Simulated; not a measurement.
**Ionisation potential and electron affinity of MoS2 (2H monolayer)**

Wanted: ionisation potential and electron affinity of MoS2 (2H monolayer) from density functionals and G0W0.

Main program and level: unnamed code; density functionals and G0W0, plane waves, PAW, Coulomb interaction cut off across the vacuum.

This is a report of a sequence of runs, with most program output left out.

## 1. The structure

The cell holds 3 atoms: 1 Mo and 2 S. Its edges and angles: a = 3.117 Å, b = 3.117 Å, c = 29.500 Å, α = 90.0°, β = 90.0°, γ = 120.0°. Vacuum lies along c.

The structure was relaxed with PBEsol-D3(BJ). The runs that relaxed it are not among those shown. The default PAW set here is soft_1. Its files were made with PBE; for other functionals the partial waves and projectors stay those of PBE. The Coulomb interaction is cut off across the vacuum.

## 2. PBEsol, 9×9×1 mesh

The cheap functional maps the bands first; the places of the edges decide which points the dearer methods must see.

This step: DFT, PBEsol, plane waves, PAW.

File input.yaml:

```yaml
crystal:
  lattice:
    - [3.1168032804, 0.0, 0.0]
    - [-1.5584016402, 2.6992308194, 0.0]
    - [0.0, 0.0, 29.5]
  atoms:
    - { symbol: Mo, position: [0.3333333333, 0.6666666667, 0.5] }
    - { symbol: S, position: [0.6666666667, 0.3333333333, 0.5530291755] }
    - { symbol: S, position: [0.6666666667, 0.3333333333, 0.4469708245] }
  periodic: [true, true, false]
kpoints:
  mp_grid: { grid: [9, 9, 1] }
  band_path:
    path:
      - [0, 0, 0]
      - [0.5, 0, 0]
      - [0.3333333333333, 0.3333333333333, 0]
      - [0, 0, 0]
    npoints: 10
hamiltonian:
  xc: pbesol
  pseudopotentials: { kind: paw, paw: { folder: "./paw" } }
scf:
  occupations: { method: fermi_dirac, width: 0.02 }
  n_extra_bands: 5
output:
  eigenvalues: true
  write_density: true
  write_potential: true
  elf: true
  volumetric_format: npy
```

Run with:

```
$ dft run input.yaml --threads 3 --pin off --max-ram 92160MiB --backend cuda --events-out ev --progress --plain --runs-dir out --devices 1 --max-vram 13GiB
```

Run time: 18 s. Hardware: 1 × NVIDIA H100 80GB HBM3 (shared by 6 runs) with 3 threads of AMD EPYC 7R13 (Zen 3), shared host; peak memory 0.93 GiB; 3.4 s of CPU time.

Numbers from this step:

```yaml
filled_bands: 13
gap: 1.896 eV
valence_top_at: K
conduction_bottom_at: K
least_direct_gap: 1.896 eV
cell_height: 29.5 Å
thickness_between_outer_atoms: 3.129 Å
ionisation_potential_top_face: 5.936 eV
electron_affinity_top_face: 4.040 eV
```

The gap is direct, at (0.333, 0.333, 0.000).

Table of planar mean of the electrostatic potential energy by height above the sheet's middle:

height above the sheet's middle (Å), planar mean of the electrostatic potential energy (eV) and a bar from the least value:
```
       -5        0.0 ##############################
       -4        0.0 ##############################
       -3       -0.6 #############################
       -2      -11.1 ################
       -1      -12.8 ##############
        0      -24.5 
        1      -12.8 ##############
        2      -11.1 ################
        3       -0.6 #############################
        4        0.0 ##############################
        5        0.0 ##############################
```

## 3. HSE06, 9×9×1 mesh

The screened hybrid is the usual rung above semilocal functionals: a quarter of exact exchange, cut off beyond a few ångström.

This step: DFT, HSE06, plane waves, PAW.

input.yaml, the sections that differ from step 2:

```yaml
kpoints:
  mp_grid: { grid: [9, 9, 1] }
  band_path:
    path: [[0.0, 0.0, 0.0], [0.5, 0.0, 0.0], [0.3333333333, 0.3333333333, 0.0]]
    npoints: 1
hamiltonian:
  xc: hse06
  pseudopotentials: { kind: paw, paw: { folder: "./paw" } }
scf:
  occupations: { method: fixed }
  n_extra_bands: 5
# crystal, output: as in step 2
```

The job ended after 42 s (1 × NVIDIA H100 80GB HBM3 (shared by 6 runs) with 3 threads; peak memory 1.5 GiB; 22 s of CPU time).

This step gave:

```
gap                             : 2.393 eV
valence top at                  : K
conduction bottom at            : K
least direct gap                : 2.393 eV
cell height                     : 29.5 Å
thickness between outer atoms   : 3.129 Å
ionisation potential (top face) : 6.319 eV
electron affinity (top face)    : 3.926 eV
exact-exchange fraction         : 0.25
```

The gap stands +0.50 eV against PBEsol.

## 4. G0W0@PBEsol, 212 bands, 9×9×1 mesh

Now the one-shot GW correction: screening in the RPA, then the self-energy of the levels asked for.

This step: G0W0 on PBEsol, plane waves, PAW.

File input.yaml:

```yaml
crystal:
  lattice:
    - [3.1168032804, 0.0, 0.0]
    - [-1.5584016402, 2.6992308194, 0.0]
    - [0.0, 0.0, 29.5]
  atoms:
    - { symbol: Mo, position: [0.3333333333, 0.6666666667, 0.5] }
    - { symbol: S, position: [0.6666666667, 0.3333333333, 0.5530291755] }
    - { symbol: S, position: [0.6666666667, 0.3333333333, 0.4469708245] }
  periodic: [true, true, false]
kpoints:
  mp_grid: { grid: [9, 9, 1] }
hamiltonian:
  xc: pbesol
  pseudopotentials: { kind: paw, paw: { folder: "./paw" } }
scf:
  occupations: { method: fixed }
gw:
  n_empty_bands: 199
  ecut_chi: 50
  qp_bands: [v2, c2]
  qp_kpoints: band_edges
  screening: { model: contour_deformation }
```

It took 25 s on 1 × NVIDIA H100 80GB HBM3 (shared by 6 runs) with 3 threads; peak memory 1.4 GiB.

Numbers from this step:

* bands summed: 212
* plane waves in the screening matrix: 197
* G0W0 gap on the mesh: 2.623 eV
* k of the valence top: 0.3333, 0.3333, 0
* k of the conduction bottom: 0.1111, 0.2222, 0
* starting gap on the mesh: 1.896 eV
* least direct G0W0 gap on the computed points: 2.689 eV

The gap on the mesh goes from 1.90 eV to 2.62 eV, a correction of +0.73 eV, though a band edge has moved to another state.

## 5. G0W0@PBEsol, 494 bands, 9×9×1 mesh

Another rung: the empty bands reach about as high as the screening cutoff, so the two stay in balance.

input.yaml, as its differences from that of step 4:

```diff
@@ -17,5 +17,6 @@
   occupations: { method: fixed }
+  convergence: { dr2_threshold: 1.0e-10 }
 gw:
-  n_empty_bands: 199
-  ecut_chi: 50
+  n_empty_bands: 481
+  ecut_chi: 90.0
   qp_bands: [v2, c2]
```

Elapsed: 59 s, on 1 × NVIDIA H100 80GB HBM3 (shared by 6 runs) with 3 threads; peak memory 2.1 GiB; 63 s of CPU time.

This step gave:

```yaml
bands_summed: 494
plane_waves_in_the_screening_matrix: 519
g0w0_gap_on_the_mesh: 2.648 eV
k_of_the_valence_top: 0.3333, 0.3333, 0
k_of_the_conduction_bottom: 0.1111, 0.2222, 0
starting_gap_on_the_mesh: 1.896 eV
least_direct_g0w0_gap_on_the_computed_points: 2.676 eV
```

Against the run with 9×9×1 mesh, 199 empty bands, screening to 50 eV, the gap moves by +0.02 eV.

## 6. Edges on one scale

Energies in eV below the vacuum level of the top face. Times are wall times on 1 × NVIDIA H100 80GB HBM3 (shared by 6 runs) with 3 threads of AMD EPYC 7R13 (Zen 3), shared host, good to a factor of about two.

```csv
level,mesh,ionisation potential,electron affinity,difference,time
PBEsol,9×9×1,5.94,4.04,1.90,18 s
HSE06,9×9×1,6.32,3.93,2.39,42 s
"G0W0@PBEsol, 212 bands",9×9×1,5.65,3.02,2.62,25 s
"G0W0@PBEsol, 494 bands",9×9×1,5.93,3.28,2.65,59 s
```

## 7. Outcome

```yaml
pbesol: IP 5.94 eV, EA 4.04 eV
hse06: IP 6.32 eV, EA 3.93 eV
g0w0_pbesol_494_bands_short_of_the_band_limit: IP 5.93 eV, EA 3.28 eV
estimated_g0w0_limit: IP 6.15 eV, EA 3.48 eV
known_limits: not at the basis limit; coarse mesh for a sheet; no spin-orbit coupling
```

In words: From 212 to 494 bands the ionisation potential grows by +0.29 eV while the gap changes by +0.02 eV. A line in one over the bands estimates limits of 6.15 eV and 3.48 eV. Absolute G0W0 levels, the valence edge above all, usually converge more slowly with bands than the gap, and all values hold for this one mesh. The mesh in the plane is coarse for a sheet; gap and any exciton binding can still move on denser ones. The many-body steps are scalar-relativistic: spin-orbit coupling is not in them.

[Paths, hosts, dates, memory and timing lines, banners, echoed tables and standing remarks are left out of the program output.]

[Logs are printed without paths, hosts, clocks, repeated set-up lines and the standing remarks that a program may print on its own settings, such as how far it seeks lower states.]

[Runs of the session that timed out or met a known fault of the program may be left out.]

[Cells called generated may have been cut or substituted from an entry of the Crystallography Open Database or the Materials Project.]

[Hosts, paths, dates, database ids (printed as entryN), source tags and the programs' standing remarks are cut or masked in the printed files.]
